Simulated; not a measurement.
# Thickness series of a Os/BeO/Rh junction, part 3 of 5

Aim: the conductance of Os/BeO/Rh junctions as the barrier thickens. The lower electrode is Os hcp(0001), the upper one Rh fcc(111); the barrier is BeO wurtzite(0001) (whole bilayers). In the first transport cell, after relaxation, the nearest pair of electrode and barrier is Os–O at 2.15 Å, along the normal, at the lower face and Rh–Be at 2.46 Å, along the normal, at the upper one. All share a net of side 2.75 Å, which strains the lower electrode by +0.0 %, the upper one by +1.5 % and the barrier by +1.5 %, against typed lattice constants near PBE's. The first steps treat the bulk electrodes alone.

PBE DFT, plane waves, PAW files (the session's first sound run).

So far. Step 4 (Relaxation): The largest force component on a free atom ends at 0.013 eV/Å. The work functions of the outer faces are 5.26 and 5.14 eV.

## Step 5: Transmission over a wide range of energy

This step: PBE DFT, plane waves, PAW files; ballistic transmission by layer matching between semi-infinite leads.

System of this step: Os/BeO/Rh. The cell holds 27 atoms: 11 Os, 4 O, 4 Be and 8 Rh. Cell: a = 2.750 Å, b = 2.750 Å, c = 62.706 Å, α = 90.0°, β = 90.0°, γ = 120.0°. Regions: left electrode, 11 atoms (11 Os); barrier, 8 atoms (4 O and 4 Be); right electrode, 8 atoms (8 Rh). Vacuum lies along c.

The relaxed core is set between ideal electrode layers (this cell holds 8 atomic planes between the electrodes; where that differs from the relaxed slab, whole periods were copied in or cut out without a new relaxation), which the solver continues as semi-infinite leads. A wide energy window on a coarse mesh (18×18) shows where the Fermi level lies against the barrier's bands; the projected density of states shows how far the metals' states reach in.

Input file input.yaml:

```yaml
crystal:
  lattice:
    - [2.75, 0.0, 0.0]
    - [-1.375, 2.3815698604, 0.0]
    - [0.0, 0.0, 62.7060694067]
  atoms:
    - { symbol: Os, position: [0.33333333, 0.66666667, 0.1116319372] }
    - { symbol: Os, position: [0.0, 0.0, 0.1463365119] }
    - { symbol: Os, position: [0.33333333, 0.66666667, 0.1810410867] }
    - { symbol: Os, position: [0.0, 0.0, 0.2157456614] }
    - { symbol: Os, position: [0.33333333, 0.66666667, 0.2504502362] }
    - { symbol: Os, position: [0.0, 0.0, 0.285154811] }
    - { symbol: Os, position: [0.33333333, 0.66666667, 0.3198593857] }
    - { symbol: Os, position: [0.0, 0.0, 0.3545639605] }
    - { symbol: Os, position: [0.33333333, 0.66666667, 0.3892685352] }
    - { symbol: Os, position: [0.0, 0.0, 0.42397311] }
    - { symbol: Os, position: [0.33333333, 0.66666667, 0.457246151] }
    - { symbol: O, position: [0.33333333, 0.66666667, 0.4915573405] }
    - { symbol: Be, position: [0.66666667, 0.33333333, 0.4992250875] }
    - { symbol: O, position: [0.66666667, 0.33333333, 0.5260421051] }
    - { symbol: Be, position: [0.33333333, 0.66666667, 0.5343502983] }
    - { symbol: O, position: [0.33333333, 0.66666667, 0.5610004147] }
    - { symbol: Be, position: [0.66666667, 0.33333333, 0.5692937494] }
    - { symbol: O, position: [0.66666667, 0.33333333, 0.5960255619] }
    - { symbol: Be, position: [0.33333333, 0.66666667, 0.6043140161] }
    - { symbol: Rh, position: [0.33333333, 0.66666667, 0.643484696] }
    - { symbol: Rh, position: [0.66666667, 0.33333333, 0.6783210264] }
    - { symbol: Rh, position: [0.0, 0.0, 0.7133288658] }
    - { symbol: Rh, position: [0.33333333, 0.66666667, 0.7483367052] }
    - { symbol: Rh, position: [0.66666667, 0.33333333, 0.7833445446] }
    - { symbol: Rh, position: [0.0, 0.0, 0.818352384] }
    - { symbol: Rh, position: [0.33333333, 0.66666667, 0.8533602234] }
    - { symbol: Rh, position: [0.66666667, 0.33333333, 0.8883680628] }
kpoints:
  mp_grid: { grid: [12, 12, 1] }
scf:
  occupations: { method: fermi_dirac, width: 0.1 }
  max_iter: 150
hamiltonian:
  xc: pbe
output:
  transmission:
    kmesh: [18, 18]
    e_range: [-2, 3]
    de: 0.1
    leads: [[4, 6], [23, 24]]
  dos: { projected: true, e_range: [-6, 5], de: 0.05 }
  write_potential: true
  write_density: true
  volumetric_format: npy
  elf: true
```

On the command line:

```sh
> dft run input.yaml --threads 4 --pin off --max-ram 12288MiB --backend cpu --events-out ev --progress --plain --runs-dir out
```

Numbers of over 12 decimals in the logs are rounded to 6 here.

Output:

```text
[...]
Crystal: 27 atoms, lattice volume = 410.682 Å³
Basis set: ecut = 420 eV, 8039 PW (Γ)
Bands: 207, of which v1, the nominal top of the filled ones, is band 172 counted from 1 (171 counted from 0)
Symmetry: 6 space group operations
[...]
k-points: 19 of 144 (time reversal used)
[...]
SCF iter   1: F=—  HF=-179104.556385 eV  |F-HF|=—  |Δ(HF+E_count)|=         —  Δρ=5.07e-2  dr2=2.96e3  ethr=1.77e-3  ⟨swp⟩=7.1  Hψ=16359  notcnv=0  defer=56
[...]
SCF iter  11: F=-179101.911585 eV  HF=-179101.911585 eV  |F-HF|=7.97e-9  |Δ(HF+E_count)|=   4.28e-9  Δρ=1.17e-6  dr2=1.43e-8  ethr=2.91e-11  ⟨swp⟩=11.1  Hψ=11102  notcnv=0
SCF 1 converged in 11 iterations: F = -179101.911585 eV  dr2 = 1.43e-8
[...]
transmission: 226 of 2257 steps passed
transmission: 452 of 2257 steps passed
[...]
transmission: 2257 of 2257 steps passed
WARN: The output density's exchange-correlation potential varies sharply where the density is thin. Do not read a vacuum level from v_tot or v_xc, or from such a field of the output density. On a cell that repeats whose density bears no net charge and no dipole along the vacuum's axis use v_es (v_loc + v_h of the components); under efield.dipole_correction with no amplitude use v_es + v_field, which holds any externa [...]
SCF converged after 11 iterations
Free energy (F): -179101.911585 eV
[...]
Internal energy: -179101.253706 eV  (E = F + TS)
E sigma→0 (E₀):  -179101.582646 eV
Entropy (-TS):   -0.657879 eV (-24.366 meV/atom)
Fermi energy:    15.824118 eV
[...]
--- Band table (eV; the first three rows and the last of 19) ---
  k-point 0: bands = [... 168 lower, 14.8172, 14.8172, 14.8355, 14.8355, 14.9172, 14.9172, 15.0764, 15.0764, ... 31 higher]
  k-point 1: bands = [... 168 lower, 14.6012, 14.6402, 14.6568, 14.7374, 14.8043, 14.8181, 14.9911, 15.0021, ... 31 higher]
  k-point 2: bands = [... 168 lower, 14.4083, 14.4258, 14.4862, 14.5043, 14.5749, 14.7344, 14.7379, 14.8404, ... 31 higher]
  k-point 18: bands = [... 168 lower, 15.9603, 16.0142, 16.1682, 16.1831, 16.2119, 16.3004, 16.7067, 17.0220, ... 31 higher]
--- Transmission ---
  basis      : 55 plane waves across, 61 finite elements along
  points     : 37, standing for a mesh of 18 x 18
  energies   : 51 from -2.000000 to 3.000000 eV about the Fermi level, 0.100000 eV apart; the leads are filled to 0.000000 eV, and channels, transmission and decay are at 0.000000 eV
  crystal 0  : Os2, at the sites [4, 6], period 4.3524 Å, over 21.76 Å; its Hamiltonian steps by up to 50.7 meV: too much for a lead, lay more layers or, if its atoms are ordered, name the step of that order
    offset         : up to 0.0000 Å between an atom of the period and one for which it stands
    channels       : 1.225309e0 a spin
    conductance    : none, the energies end too early or step too widely for 300 K: set another output.transmission.e_range or a lower de, or, where they end at an eighth of basis.ecutwfc, a higher one
    slowest decay  : 0.1016 /Å at (0.2222, 0.2222)
  crystal 1  : Rh1, at the sites [23, 24], period 2.1952 Å, over 17.56 Å; its Hamiltonian steps by up to 5.9 meV
[...]
channels       : 1.796296e0 a spin
[...]
junction   : crystal 0 to crystal 1, 17.49 to 46.53 Å
    transmission   : 2.119796e-5 a spin
[...]
```

It took 2.4 min on 4 threads of Arm Neoverse V2, shared host; peak memory 2.9 GiB; 8.4 min of CPU time.

This step gave:

```
free energy                                         : -179101.9116 eV
Fermi energy                                        : 15.82 eV
level to which the leads are filled                 : 0 eV from the Fermi level
transmission at the Fermi level (a spin, zone mean) : 2.12e-5
channels of the lower lead                          : 1.225
channels of the upper lead                          : 1.796
potential step in the lower lead                    : 50.7 meV
potential step in the upper lead                    : 5.9 meV
```

One spin. Table of transmission, zone mean by energy, zero at the Fermi level:

```csv
energy (eV),"transmission, zone mean"
-2.00,0.00172
-1.80,0.00109
-1.70,8.4e-4
-1.50,3.9e-4
-1.30,4.1e-4
-1.10,1.8e-4
-1.00,2.3e-4
-0.80,1.4e-4
-0.60,8.9e-5
-0.40,8.4e-5
-0.30,1.5e-4
-0.10,2.5e-5
0.00,2.1e-5
0.10,1.6e-5
0.20,1.0e-4
0.40,3.4e-5
0.60,1.9e-5
0.80,2.4e-5
0.90,2.8e-5
1.10,5.3e-5
1.30,7.0e-5
1.40,8.3e-5
1.60,1.4e-4
1.70,1.6e-4
1.80,1.5e-4
2.00,1.7e-4
2.10,1.6e-4
2.30,2.3e-4
2.50,1.7e-4
2.70,1.1e-4
2.80,1.0e-4
3.00,2.2e-4
```

One spin. The open channels, zone mean by energy, zero at the Fermi level:

```csv
energy (eV),lower lead,upper lead
-2.00,1.67,1.81
-1.80,1.48,1.77
-1.70,1.51,1.75
-1.50,1.42,1.75
-1.30,1.43,1.94
-1.10,1.28,1.90
-1.00,1.30,1.91
-0.80,1.34,1.76
-0.60,1.27,1.70
-0.40,1.21,1.80
-0.30,1.23,1.70
-0.10,1.28,1.70
0.00,1.23,1.80
0.10,1.21,1.98
0.20,1.21,2.04
0.40,1.15,2.11
0.60,1.34,1.60
0.80,1.21,1.03
0.90,1.24,0.846
1.10,1.61,0.602
1.30,1.91,0.620
1.40,1.91,0.620
1.60,2.08,0.694
1.80,2.02,0.731
2.00,1.91,0.694
2.10,1.85,0.731
2.30,1.78,0.731
2.50,1.13,0.769
2.70,0.630,0.787
2.80,0.704,0.806
3.00,0.833,0.806
```

Transmission over k1 and k2. At 0.0000 eV from the Fermi level.

Ten even steps from '_' (0.00 × 1e-4) to '@' (1.53 × 1e-4):
```
**%%..__--__--__..%%**==__________==
__..________________..______________
..______________________..__________
..--____::::::::::::____--..________
..______::__________::______..______
..--____::____________::____--..____
________::____::::::____::________==
**..____::____::____::____::____..**
@@%%____::____::______::____::____%%
****..____::____::____::____::____..
__==________::____::::::____::______
..____..--____::____________::____--
..______..______::__________::______
..________..--____::::::::::::____--
..__________..______________________
________________..________________..
**==__________==**%%..__--__--__..%%
@@**__........__**@@**__........__**
```
Columns: k1 (b1) from -0.5 to 0.444; rows upwards: k2 (b2) from -0.5 to 0.444.

Open channels of the lower lead over k1 and k2. At 0.0000 eV from the Fermi level.

Ten even steps from '0' (0.00) to '9' (3.00):
```
393330333933333333
333300003333333333
333303330333333333
330096666900333333
300366666663003333
330366666666303333
330366666666630333
333066666666660333
993396666666669339
333306666666666033
333303666666666303
333330366666666303
333330036666666300
333333300966669003
333333333303330333
333333333330000333
333333333933303339
933333333933333333
```
Columns: k1 (b1) from -0.5 to 0.444; rows upwards: k2 (b2) from -0.5 to 0.444.

Open channels of the upper lead over k1 and k2. At 0.0000 eV from the Fermi level.

Ten even steps from '_' (1.00) to '@' (3.00):
```
++@@++++______++++@@++______________
++++@@@@++++++++@@@@++++__++____++__
__++@@++++++__++++++@@++______@@____
____++++++++++++++++++++____________
____++++++++++++++++++++++______++__
____++__++++++++++++++++__++________
++++++++++++++++++++++++++++++++++__
++++@@++++++++++++++++++++++++@@++++
@@@@@@++++++++++++@@++++++++++++@@@@
++++++@@++++++++++++++++++++++++@@++
++__++++++++++++++++++++++++++++++++
__________++__++++++++++++++++__++__
____++______++++++++++++++++++++++__
______________++++++++++++++++++++__
______@@______++@@++++++__++++++@@++
++__++____++__++++@@@@++++++++@@@@++
++______________++@@++++______++++@@
@@++++________++++@@++++________++++
```
Columns: k1 (b1) from -0.5 to 0.444; rows upwards: k2 (b2) from -0.5 to 0.444.

Projected DOS an atom over height of the atomic layer and energy from the Fermi level. Layers: Os Os Os Os Os Os Os Os Os Os Os O Be O Be O Be O Be Rh Rh Rh Rh Rh Rh Rh Rh; projections on atoms miss part of the total, and the computed bands can run out at the top of the range; a column is the mean of 2 neighbouring layers, the last of those left over.

Ten even steps from '0' (0.00 states/eV) to '9' (2.46 states/eV), each cell a mean:
```
00000000000000
00000000000000
01000000000000
11111000000000
11111100000000
35555200000000
55556200001001
44334200001111
42322100014444
32222100037778
32222100035557
32222100046558
43332200036667
44444200044548
75555400057779
55555300038887
56566200025554
23333211125555
44444333236565
44444434328783
33333322206661
33333422301110
```
Columns: height of the atomic layer (Å) from 8.09 to 55.7 (not evenly spaced); rows upwards: energy from the Fermi level (eV) from -6 to 5.

Electrostatic potential energy in the ca plane at fractional y = 0.667, with atoms of Os and O and Be and Rh within 0.2 Å of it. With pseudopotentials it is smooth inside the atoms' cores, unlike the true potential.

Values in eV, 5 rows by 16 columns, each cell a mean:
```
 -8   5  13  13   0  -4  13  13  17  11  15  14  17  14  12  15
  1   9   0   4   6   3   5   0  16  11  16  12  14  12  14  14
 13  12 -27 -19  13  13 -17 -28   3 -13  16  -6  -1 -17  13   6
 15  12 -31 -23  14  14 -21 -32  -2 -21  16 -12  -6 -26  11   3
  5  10  -9  -3   8   7  -2 -10  13   7  16   9  11   7  15  13
```
Columns run along c (16.0 Å, from fractional 0.35 to 0.60 of the cell; values clipped at the 3rd and 97th percentile), rows up along a (2.7 Å). Atoms in or near the plane, at fractional coordinates: Os at (0.39, 0.33), Os at (0.46, 0.33), O at (0.49, 0.33), Be at (0.53, 0.33), O at (0.56, 0.33).

ELF in the ca plane at fractional y = 0.667, with atoms of Os and O and Be and Rh within 0.2 Å of it. It is the smooth field of the valence electrons, not physical close to the nuclei.

Values, 5 rows by 16 columns, each cell a mean:
```
0.30 0.34 0.30 0.39 0.30 0.33 0.31 0.12 0.16 0.43 0.63 0.09 0.20 0.22 0.68 0.27
0.31 0.38 0.32 0.32 0.33 0.37 0.29 0.39 0.45 0.32 0.54 0.26 0.59 0.21 0.58 0.27
0.37 0.62 0.39 0.31 0.34 0.57 0.44 0.65 0.67 0.12 0.14 0.60 0.72 0.26 0.18 0.21
0.38 0.58 0.41 0.32 0.32 0.54 0.45 0.64 0.64 0.09 0.04 0.65 0.64 0.28 0.07 0.21
0.33 0.49 0.34 0.31 0.34 0.45 0.33 0.53 0.59 0.24 0.43 0.37 0.74 0.21 0.49 0.25
```
Columns run along c (16.0 Å, from fractional 0.37 to 0.62 of the cell), rows up along a (2.7 Å). Atoms in or near the plane, at fractional coordinates: Os at (0.39, 0.33), Os at (0.46, 0.33), O at (0.49, 0.33), Be at (0.53, 0.33), O at (0.56, 0.33), Be at (0.60, 0.33).

Valence density in the ca plane at fractional y = 0.667, with atoms of Os and O and Be and Rh within 0.2 Å of it. It is the smooth field of the valence electrons, not physical close to the nuclei.

Ten even steps from '0' (0.1 e/Å³) to '9' (7.8 e/Å³), each cell a mean:
```
00000000012100000000000000000000000000000000
00000000012100000000000000000000000000000000
00011100001000011000000000000000000000000000
00256310000000255200122100000000132100000000
00499720000001599510377200000000377200000000
00499720000001599510377200000000377200000000
00256410000000366300133100000000133100000000
00012100001000111000000000000000000000000000
```
Columns run along c (16.0 Å, from fractional 0.37 to 0.62 of the cell), rows up along a (2.7 Å). Atoms in or near the plane, at fractional coordinates: Os at (0.39, 0.33), Os at (0.46, 0.33), O at (0.49, 0.33), Be at (0.53, 0.33), O at (0.56, 0.33), Be at (0.60, 0.33).

At the Fermi level the transmission is 2.1e-5, as a zone mean for one spin on this coarse mesh. At the Fermi level the layers of this cell's barrier hold from 1.2e-4 to 0.043 states an eV and atom. In the worse lead the potential repeats within 51 meV, which the program flags as too much for a lead, so G carries that doubt.

[end of part 3 of 5]

[Logs are printed without paths, hosts, clocks, repeated set-up lines and the standing remarks that a program may print on its own settings, such as how far it seeks lower states.]

[Hosts, paths, dates, database ids (printed as entryN), source tags and the programs' standing remarks are cut or masked in the printed files.]
